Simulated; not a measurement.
# Simulated STM of Ni(533), part 3 of 4

Wanted: filled- and empty-state images of Ni(533).

Plane-wave DFT, PBE-D3(BJ), built-in PAW (the session's first sound run).

So far, work function, upper face (eV): step 2 (relaxation) 4.83.

### 3. Images and spectra (continued)

Level of this step: plane-wave DFT, PBE-D3(BJ), built-in PAW; Tersoff-Hamann images.

Band density in the ca plane at fractional y = 0.955, with atoms of Ni within 0.2 Å of it.

Values in units of 1e-1 Å⁻³, 5 rows by 16 columns, each cell a mean:
```
0.0 0.0 0.0 0.0 0.0 0.1 0.3 0.2 6.7 0.6 0.2 0.1 0.0 0.0 0.0 0.0
0.0 0.0 0.0 0.0 0.0 0.3 3.0 0.2 0.5 0.1 2.7 0.7 0.0 0.0 0.0 0.0
0.0 0.0 0.0 0.0 0.0 0.4 9.3 0.5 0.1 0.1 8.7 1.7 0.0 0.0 0.0 0.0
0.0 0.0 0.0 0.0 0.0 0.2 2.0 0.2 0.8 0.2 1.9 0.5 0.0 0.0 0.0 0.0
0.0 0.0 0.0 0.0 0.0 0.1 0.2 0.2 8.5 0.7 0.2 0.1 0.0 0.0 0.0 0.0
```
Columns run along c (16.0 Å, from fractional 0.12 to 0.84 of the cell), rows up along a (2.5 Å). Atoms in or near the plane, at fractional coordinates: Ni at (0.40, 0.49), Ni at (0.50, 0.98), Ni at (0.59, 0.47).

By hand: a state at energy E under a flat barrier decays with κ = 0.512 √(barrier in eV) Å⁻¹. For the window at +0.1 V the mean barrier is 4.81 − (+0.05) = 4.76 eV, so κ = 1.12 Å⁻¹ for states at the zone centre; the fit gives 1.17 Å⁻¹. It is larger, as for states with momentum along the surface, which decay faster.

Over the biases and setpoints the corrugation runs from 0.72 to 1.1 Å.

### 4. Another functional: hamiltonian.xc = "rpbe"

This step: plane-wave DFT, RPBE, built-in PAW; Tersoff-Hamann images, but for the change named below.

The geometry is kept and the functional is RPBE; other changes against the main runs: but for the change named below files and no dispersion term, which doesn't act on the electrons.

Input file input.yaml:

```yaml
crystal:
  lattice:
    - [2.48901587, -8.0e-10, 0.0]
    - [-1.2445079325, 8.1607842804, 0.0]
    - [0.0, 0.0, 22.3679496757]
  atoms:
    - { symbol: Ni, position: [0.11627907, 0.23255814, 0.380008008], spin: 0.7 }
    - { symbol: Ni, position: [0.488372095, 0.97674419, 0.4040064064], spin: 0.7 }
    - { symbol: Ni, position: [0.860465115, 0.72093023, 0.4280048048], spin: 0.7 }
    - { symbol: Ni, position: [0.2334167828, 0.4668641599, 0.4479095206], spin: 0.7 }
    - { symbol: Ni, position: [0.6071137413, 0.2142802891, 0.4731019984], spin: 0.7 }
    - { symbol: Ni, position: [0.9777216461, 0.9554221668, 0.4975472446], spin: 0.7 }
    - { symbol: Ni, position: [0.3478567298, 0.6955470044, 0.5204392195], spin: 0.7 }
    - { symbol: Ni, position: [0.7212811131, 0.4423575151, 0.5460115928], spin: 0.7 }
    - { symbol: Ni, position: [0.0941183422, 0.1880226108, 0.567505291], spin: 0.7 }
    - { symbol: Ni, position: [0.4674760558, 0.9349127707, 0.5912433944], spin: 0.7 }
    - { symbol: Ni, position: [0.8420445712, 0.683989011, 0.6115064876], spin: 0.7 }
magnetization:
  spin_polarized: true
kpoints:
  mp_grid: { grid: [24, 8, 1] }
hamiltonian:
  xc: rpbe
scf:
  occupations: { method: fermi_dirac, width: 0.05 }
  convergence: { dr2_threshold: 1.0e-09 }
  n_extra_bands: 23
efield:
  axis: 3
  dipole_correction: true
  ramp_position: 0.97
  ramp_width: 0.06
output:
  band_densities: [{ e_range: [-0.5, 0] }, { e_range: [0, 0.5] }]
  write_potential: true
  write_density: true
  volumetric_format: npy
```

On the command line:

```console
dft run input.yaml --threads 4 --pin off --max-ram 12288MiB --backend cpu --events-out ev --progress --plain --runs-dir out
```

Numbers of over 12 decimals in the logs are rounded to 6 here.

What it wrote:

```text
[...]
Crystal: 11 atoms, lattice volume = 454.345 Å³
Basis set: ecut = 420 eV, 8801 PW (Γ)
Bands: 122, of which v1, the nominal top of the filled ones, is band 99 counted from 1 (98 counted from 0)
Symmetry: 1 space group operations
k-points: 98 of 192 (time reversal used)
[...]
Starting moments: Σ|m| = 7.7 μB on 11 of 11 sites
[...]
SCF iter   1: F=—  HF=-64276.278814 eV  |F-HF|=—  |Δ(HF+E_count)|=         —  Δρ=3.07e-2 (↑2.52e-2 ↓3.07e-2)  dr2=9.56e0  dr2_m=2.70e0  M=9.762 μB ∫|m|=10.234 μB  β_m=1.00  ethr=3.10e-3  p=-0.000 e·Å  D=-6.96e-8 V/Å  ΔV_dip=0.00 eV  dr2_dipole=2.35e-3  V_vac-E_F(+/−)=6.93/6.93 eV  ⟨swp⟩=9.5  Hψ=120163  notcnv=0  defer=1064
[...]
SCF iter  20: F=-64287.185846 eV  HF=-64287.185846 eV  |F-HF|=3.64e-11  |Δ(HF+E_count)|=  1.60e-10  Δρ=1.92e-7 (↑6.06e-8 ↓1.92e-7)  dr2=2.31e-10  dr2_m=2.79e-11  M=7.863 μB ∫|m|=9.017 μB  ethr=1.00e-12  p=-0.004 e·Å  D=-1.42e-3 V/Å  ΔV_dip=0.03 eV  dr2_dipole=3.64e-12  V_vac-E_F(+/−)=4.63/4.60 eV  ⟨swp⟩=1.1  Hψ=49378  notcnv=0
SCF 1 converged in 20 iterations: F = -64287.185846 eV  dr2 = 2.31e-10
[...]
SCF converged after 20 iterations
Magnetization: 7.8628 μB (102.9314 up, 95.0686 down)
Absolute magnetization: 9.0257 μB (∫|ρ↑−ρ↓|, with the PAW one-centre terms)
[...]
Per-site moments (μB) at R_I (Å): [(0.787170, 1.002549), (0.760497, 1.006771), (0.764940, 0.999071), (0.732319, 1.007295), (0.734243, 1.002549), (0.769724, 1.006771), (0.737277, 0.985419), (0.725424, 1.013322), (0.761886, 1.014769), (0.758549, 1.005964), (0.783079, 0.985419)]
Free energy (F): -64287.185846 eV
[...]
Internal energy: -64287.024447 eV  (E = F + TS)
E sigma→0 (E₀):  -64287.105147 eV
Entropy (-TS):   -0.161399 eV (-14.673 meV/atom)
Fermi energy:    1.482769 eV
Dipole field:    D = -0.001418 V/Å  (p = -0.003561 e·Å, saw-weighted, corrected)
Work function:   Φ+ = 4.6313 eV   Φ− = 4.5996 eV
[...]
--- Band table (eV; the first three rows and the last of 196) ---
  k-point 0 ↑: bands = [... 95 lower, 0.5919, 0.6179, 0.6361, 0.7339, 0.7884, 0.7946, 0.8126, 0.8304, ... 19 higher]
  k-point 1 ↑: bands = [... 95 lower, 0.5309, 0.6009, 0.6795, 0.7538, 0.7791, 0.8010, 0.8051, 0.8137, ... 19 higher]
  k-point 2 ↑: bands = [... 95 lower, 0.5627, 0.5925, 0.7167, 0.7522, 0.7869, 0.7960, 0.7987, 0.8194, ... 19 higher]
  k-point 97 ↓: bands = [... 95 lower, 1.7313, 1.8124, 1.8838, 1.9234, 2.5139, 3.0628, 3.0779, 3.4191, ... 19 higher]
--- Band densities, each state counted as filled ---
  window                                       electrons  max residual (eV)  cut levels
  e_range: [-0.5, 0]                 1.046875 + 7.786458             4.9e-6           0
  e_range: [0, 0.5]                  0.848958 + 7.656250             3.3e-4           0
```

Run time: 28 min. Hardware: 4 threads of Arm Neoverse N1, shared host; peak memory 9.3 GiB.

Numbers from this step:

| Item | Value |
| --- | --- |
| energy at zero smearing | -64287.1051 eV |
| total moment | 7.863 μB |
| work function, upper face | 4.631 eV |
| work function, lower face | 4.600 eV |
| dipole along the normal | -0.003561 e·Å |
| decay constant at -0.5 V | 1.162 Å⁻¹ |
| decay constant at +0.5 V | 1.117 Å⁻¹ |
| step between the vacuum levels | 0.03173 eV |

Tip height over the top atom over a1 and a2. Constant current at the density 9.347e-05 e/Å^3, sample bias -0.5 V.

Ten even steps from '0' (2.29 Å) to '9' (3.32 Å), each cell a mean:
```
666666666666666666
777777777777777777
888888888888888888
999999999999999999
999999999999999999
999999999999999999
999999999999999999
999999999999999999
999999999999999999
888888888888888888
666666666667777776
444444444455555554
222222222333333332
111111111111111111
000000000000000000
000000000000000000
000000000000000000
111111111111111111
222222222222222222
333333333333333333
444444444444444444
555555555555555555
```
Columns: a1 from 0 to 0.944; rows upwards: a2 from 0 to 0.967.

Tip height over the top atom over a1 and a2. Constant current at the density 8.204e-05 e/Å^3, sample bias -0.5 V, tip polarisation 0.4 along the up spin.

Ten even steps from '0' (2.34 Å) to '9' (3.31 Å), each cell a mean:
```
666666666666666666
777777777777777777
888888888888888888
999999999999999999
999999999999999999
999999999999999999
999999999999999999
999999999999999999
999988889999999999
888777778888888888
666666666666666666
444444444444444444
222222222222222222
000000000011111100
000000000000000000
000000000000000000
000000000000000000
111111111111111111
222222222222222222
333333333333333333
444444444444444444
555555555555555555
```
Columns: a1 from 0 to 0.944; rows upwards: a2 from 0 to 0.967.

Tip height over the top atom over a1 and a2. Constant current at the density 1.069e-04 e/Å^3, sample bias +0.5 V.

Ten even steps from '_' (2.24 Å) to '@' (3.38 Å), each cell a mean:
```
++++++++++++++++++++++++++++++++++++
************************************
####################################
%%%%%%%%%%%%%%%%%%%%%%%%%%%%%%%%%%%%
@@@@@@@@@@@@@@@@@@@@@@@@@@@@@@@@@@@@
@@@@@@@@@@@@@@@@@@@@@@@@@@@@@@@@@@@@
@@@@@@@@@@@@@@@@@@@@@@@@@@@@@@@@@@@@
@@@@@@@@@@@@@@@@@@@@@@@@@@@@@@@@@@@@
%%%%%%%%%%%%%%%%%%%%%%%%%%@@@@@@@@%%
####################################
************************************
====================================
::::::::::::::::::::::::::::::::::::
____________________________________
____________________________________
____________________________________
____________________________________
....................................
....................................
::::::::::::::::::::::::::::::::::::
------------------------------------
====================================
```
Columns: a1 from 0 to 0.944; rows upwards: a2 from 0 to 0.967.

Tip height over the top atom over a1 and a2. Constant current at the density 1.004e-04 e/Å^3, sample bias +0.5 V, tip polarisation 0.4 along the up spin.

Ten even steps from '0' (2.26 Å) to '9' (3.37 Å), each cell a mean:
```
555555566666555555
666666666666666666
888877777777788888
888888888888888888
999999999999999999
999999999999999999
999999999999999999
999999999999999999
888888888888888888
777777777777777777
666666666666666666
444444444444444444
222222222222222222
000000000000000000
000000000000000000
000000000000000000
000000000000000000
111111111111111111
111111111111111111
222222222222222222
333333333333333333
444444444444444444
```
Columns: a1 from 0 to 0.944; rows upwards: a2 from 0 to 0.967.

Site moment by atom:

```csv
atom,site moment (μB)
Ni1,0.787
Ni2,0.760
Ni3,0.765
Ni4,0.732
Ni5,0.734
Ni6,0.770
Ni7,0.737
Ni8,0.725
Ni9,0.762
Ni10,0.759
Ni11,0.783
```

The work function comes to 4.63 eV, -0.18 eV from the first level.

### 5. Another functional: hamiltonian.xc = "lda"

This step: plane-wave DFT, LDA, built-in PAW; Tersoff-Hamann images, but for the change named below.

The geometry is kept and the functional is LDA; other changes against the main runs: but for the change named below files and no dispersion term, which doesn't act on the electrons.

input.yaml: that of step 4 with these lines changed.

```diff
@@ -22,3 +22,3 @@
 hamiltonian:
-  xc: rpbe
+  xc: lda
 scf:
```

What it wrote:

```text
[...]
Crystal: 11 atoms, lattice volume = 454.345 Å³
Basis set: ecut = 420 eV, 8801 PW (Γ)
Bands: 122, of which v1, the nominal top of the filled ones, is band 99 counted from 1 (98 counted from 0)
Symmetry: 1 space group operations
k-points: 98 of 192 (time reversal used)
[...]
Starting moments: Σ|m| = 7.7 μB on 11 of 11 sites
[...]
SCF iter   1: F=—  HF=-63489.842564 eV  |F-HF|=—  |Δ(HF+E_count)|=         —  Δρ=3.84e-2 (↑1.77e-2 ↓3.84e-2)  dr2=1.09e1  dr2_m=2.50e0  M=9.712 μB ∫|m|=10.111 μB  β_m=1.00  ethr=3.10e-3  p=-0.000 e·Å  D=-6.96e-8 V/Å  ΔV_dip=0.00 eV  dr2_dipole=2.25e-3  V_vac-E_F(+/−)=7.32/7.32 eV  ⟨swp⟩=9.5  Hψ=122707  notcnv=0  defer=1118
[...]
SCF iter  20: F=-63499.586226 eV  HF=-63499.586226 eV  |F-HF|=2.11e-10  |Δ(HF+E_count)|=   4.42e-9  Δρ=1.37e-7 (↑1.71e-8 ↓1.37e-7)  dr2=1.54e-10  dr2_m=1.68e-11  M=7.549 μB ∫|m|=8.317 μB  ethr=1.00e-12  p=-0.004 e·Å  D=-1.49e-3 V/Å  ΔV_dip=0.03 eV  dr2_dipole=7.00e-12  V_vac-E_F(+/−)=5.21/5.17 eV  ⟨swp⟩=2.0  Hψ=53541  notcnv=0
SCF 1 converged in 20 iterations: F = -63499.586226 eV  dr2 = 1.54e-10
[...]
SCF converged after 20 iterations
Magnetization: 7.5494 μB (102.7747 up, 95.2253 down)
Absolute magnetization: 8.3240 μB (∫|ρ↑−ρ↓|, with the PAW one-centre terms)
[...]
Per-site moments (μB) at R_I (Å): [(0.746161, 1.002549), (0.714358, 1.006771), (0.716945, 0.999071), (0.697957, 1.007295), (0.694919, 1.002549), (0.732291, 1.006771), (0.698355, 0.985419), (0.691135, 1.013322), (0.712908, 1.014769), (0.712356, 1.005964), (0.742522, 0.985419)]
Free energy (F): -63499.586226 eV
[...]
Internal energy: -63499.397590 eV  (E = F + TS)
E sigma→0 (E₀):  -63499.491908 eV
Entropy (-TS):   -0.188635 eV (-17.149 meV/atom)
Fermi energy:    0.891791 eV
Dipole field:    D = -0.001484 V/Å  (p = -0.003727 e·Å, saw-weighted, corrected)
Work function:   Φ+ = 5.2064 eV   Φ− = 5.1732 eV
[...]
--- Band table (eV; the first three rows and the last of 196) ---
  k-point 0 ↑: bands = [... 95 lower, 0.0824, 0.1242, 0.1290, 0.2104, 0.3119, 0.3133, 0.3276, 0.3443, ... 19 higher]
  k-point 1 ↑: bands = [... 95 lower, 0.0725, 0.0917, 0.1860, 0.2362, 0.2916, 0.3061, 0.3237, 0.3419, ... 19 higher]
  k-point 2 ↑: bands = [... 95 lower, 0.0674, 0.1514, 0.2305, 0.2493, 0.2868, 0.2978, 0.3237, 0.3435, ... 19 higher]
  k-point 97 ↓: bands = [... 95 lower, 1.1332, 1.1845, 1.2569, 1.2962, 2.0043, 2.5166, 2.5356, 2.9031, ... 19 higher]
--- Band densities, each state counted as filled ---
  window                                       electrons  max residual (eV)  cut levels
  e_range: [-0.5, 0]                 2.010417 + 8.312500             3.4e-6           0
  e_range: [0, 0.5]                  0.864583 + 7.546875             3.0e-4           0
```

It took 30 min on 4 threads; peak memory 9.2 GiB.

Numbers from this step:

```yaml
energy_at_zero_smearing: -63499.4919 eV
total_moment: 7.549 μB
work_function_upper_face: 5.206 eV
work_function_lower_face: 5.173 eV
dipole_along_the_normal: -0.003727 e·Å
decay_constant_at_minus_0p5_v: 1.250 Å⁻¹
decay_constant_at_plus_0p5_v: 1.210 Å⁻¹
step_between_the_vacuum_levels: 0.03321 eV
```

Tip height over the top atom over a1 and a2. Constant current at the density 7.595e-05 e/Å^3, sample bias -0.5 V.

Ten even steps from '0' (2.27 Å) to '9' (3.32 Å), each cell a mean:
```
666666666666666666
777777777777777777
888888888888888888
888888888888888888
999999999999999999
999999999999999999
999999999999999999
999999999999999999
999999999999999999
888888888888888888
776666666777777777
554444455555555555
333333333333333333
111111111111111111
000000000000000000
000000000000000000
000000000000000000
111111111111111111
222222222222222222
333333333333333333
444444444444444444
555555555555555555
```
Columns: a1 from 0 to 0.944; rows upwards: a2 from 0 to 0.967.

Tip height over the top atom over a1 and a2. Constant current at the density 6.603e-05 e/Å^3, sample bias -0.5 V, tip polarisation 0.4 along the up spin.

Values in Å, 12 rows by 16 columns, each cell a mean:
```
3.00 3.00 3.00 3.00 3.00 3.00 3.00 3.00 3.00 3.00 3.00 3.00 3.00 3.00 3.00 3.00
3.15 3.15 3.15 3.15 3.15 3.15 3.15 3.15 3.15 3.15 3.15 3.15 3.15 3.15 3.15 3.15
3.27 3.27 3.27 3.27 3.26 3.26 3.26 3.26 3.26 3.27 3.27 3.27 3.27 3.27 3.27 3.27
3.31 3.31 3.30 3.30 3.30 3.30 3.30 3.30 3.30 3.30 3.31 3.31 3.31 3.31 3.31 3.31
3.24 3.23 3.23 3.23 3.23 3.23 3.23 3.23 3.23 3.23 3.24 3.24 3.24 3.24 3.24 3.24
3.05 3.04 3.04 3.04 3.04 3.04 3.04 3.04 3.05 3.05 3.05 3.05 3.06 3.06 3.05 3.05
2.71 2.71 2.70 2.70 2.70 2.70 2.71 2.71 2.71 2.72 2.72 2.72 2.72 2.72 2.72 2.71
2.40 2.40 2.40 2.40 2.40 2.40 2.40 2.40 2.40 2.41 2.41 2.41 2.41 2.41 2.40 2.40
2.33 2.33 2.33 2.33 2.33 2.33 2.33 2.33 2.32 2.32 2.32 2.32 2.32 2.33 2.33 2.33
2.45 2.45 2.45 2.45 2.45 2.45 2.45 2.45 2.45 2.45 2.45 2.45 2.45 2.45 2.45 2.45
2.64 2.64 2.64 2.64 2.64 2.64 2.64 2.64 2.65 2.65 2.64 2.64 2.64 2.64 2.64 2.64
2.81 2.82 2.82 2.82 2.82 2.82 2.83 2.83 2.83 2.83 2.83 2.82 2.82 2.82 2.82 2.82
```
Columns: a1 from 0 to 0.944; rows upwards: a2 from 0 to 0.967.

Tip height over the top atom over a1 and a2. Constant current at the density 7.126e-05 e/Å^3, sample bias +0.5 V.

Values in Å, 12 rows by 16 columns, each cell a mean:
```
2.94 2.94 2.94 2.94 2.94 2.95 2.95 2.95 2.95 2.95 2.95 2.94 2.94 2.94 2.94 2.94
3.13 3.13 3.13 3.13 3.12 3.12 3.12 3.12 3.12 3.12 3.12 3.13 3.13 3.13 3.13 3.13
3.29 3.29 3.28 3.28 3.28 3.27 3.27 3.27 3.27 3.28 3.28 3.29 3.29 3.29 3.30 3.30
3.34 3.34 3.33 3.33 3.32 3.32 3.32 3.32 3.33 3.33 3.34 3.34 3.35 3.35 3.35 3.35
3.26 3.26 3.25 3.25 3.25 3.24 3.25 3.25 3.25 3.26 3.26 3.27 3.27 3.27 3.27 3.27
3.05 3.05 3.04 3.04 3.04 3.04 3.04 3.05 3.05 3.06 3.06 3.07 3.07 3.07 3.06 3.06
2.70 2.70 2.70 2.70 2.70 2.70 2.70 2.70 2.71 2.71 2.71 2.72 2.72 2.71 2.71 2.71
2.42 2.42 2.42 2.42 2.42 2.42 2.42 2.42 2.42 2.42 2.42 2.42 2.42 2.42 2.42 2.42
2.36 2.37 2.37 2.37 2.36 2.36 2.36 2.36 2.35 2.35 2.35 2.35 2.35 2.35 2.36 2.36
2.44 2.44 2.44 2.44 2.44 2.43 2.43 2.43 2.43 2.43 2.43 2.43 2.43 2.43 2.43 2.44
2.57 2.57 2.57 2.57 2.57 2.58 2.58 2.58 2.58 2.58 2.58 2.58 2.58 2.58 2.57 2.57
2.73 2.74 2.74 2.74 2.75 2.75 2.76 2.76 2.76 2.76 2.76 2.75 2.75 2.74 2.74 2.74
```
Columns: a1 from 0 to 0.944; rows upwards: a2 from 0 to 0.967.

Tip height over the top atom over a1 and a2. Constant current at the density 6.683e-05 e/Å^3, sample bias +0.5 V, tip polarisation 0.4 along the up spin.

Values in Å, 12 rows by 16 columns, each cell a mean:
```
2.95 2.95 2.95 2.96 2.96 2.96 2.96 2.96 2.96 2.96 2.96 2.96 2.96 2.95 2.95 2.95
3.14 3.13 3.13 3.13 3.13 3.13 3.13 3.13 3.13 3.13 3.13 3.13 3.13 3.14 3.14 3.14
3.29 3.28 3.28 3.28 3.27 3.27 3.27 3.27 3.27 3.28 3.28 3.28 3.29 3.29 3.29 3.29
3.33 3.33 3.32 3.32 3.32 3.31 3.31 3.32 3.32 3.32 3.33 3.33 3.33 3.34 3.34 3.33
3.25 3.25 3.24 3.24 3.24 3.24 3.24 3.24 3.25 3.25 3.25 3.26 3.26 3.26 3.26 3.26
3.05 3.05 3.04 3.04 3.04 3.04 3.04 3.05 3.05 3.05 3.06 3.06 3.06 3.06 3.06 3.05
2.72 2.72 2.71 2.71 2.71 2.71 2.72 2.72 2.72 2.73 2.73 2.73 2.73 2.73 2.72 2.72
2.45 2.45 2.45 2.45 2.45 2.45 2.45 2.45 2.46 2.46 2.46 2.46 2.46 2.46 2.46 2.45
2.40 2.40 2.40 2.40 2.40 2.40 2.40 2.40 2.39 2.39 2.39 2.39 2.39 2.40 2.40 2.40
2.48 2.48 2.48 2.48 2.48 2.48 2.47 2.47 2.47 2.47 2.47 2.47 2.47 2.47 2.48 2.48
2.61 2.61 2.61 2.61 2.61 2.61 2.61 2.61 2.62 2.62 2.61 2.61 2.61 2.61 2.61 2.61
2.76 2.76 2.76 2.77 2.77 2.77 2.78 2.78 2.78 2.78 2.78 2.77 2.77 2.77 2.76 2.76
```
Columns: a1 from 0 to 0.944; rows upwards: a2 from 0 to 0.967.

Site moment by atom:

```csv
atom,site moment (μB)
Ni1,0.746
Ni2,0.714
Ni3,0.717
Ni4,0.698
Ni5,0.695
Ni6,0.732
Ni7,0.698
Ni8,0.691
Ni9,0.713
Ni10,0.712
Ni11,0.743
```

The work function comes to 5.21 eV, +0.39 eV from the first level.

(Continued in part 4 of 4.)

[Logs are printed without paths, hosts, clocks, repeated set-up lines and the standing remarks that a program may print on its own settings, such as how far it seeks lower states.]

[Hosts, paths, dates, database ids (printed as entryN), source tags and the programs' standing remarks are cut or masked in the printed files.]
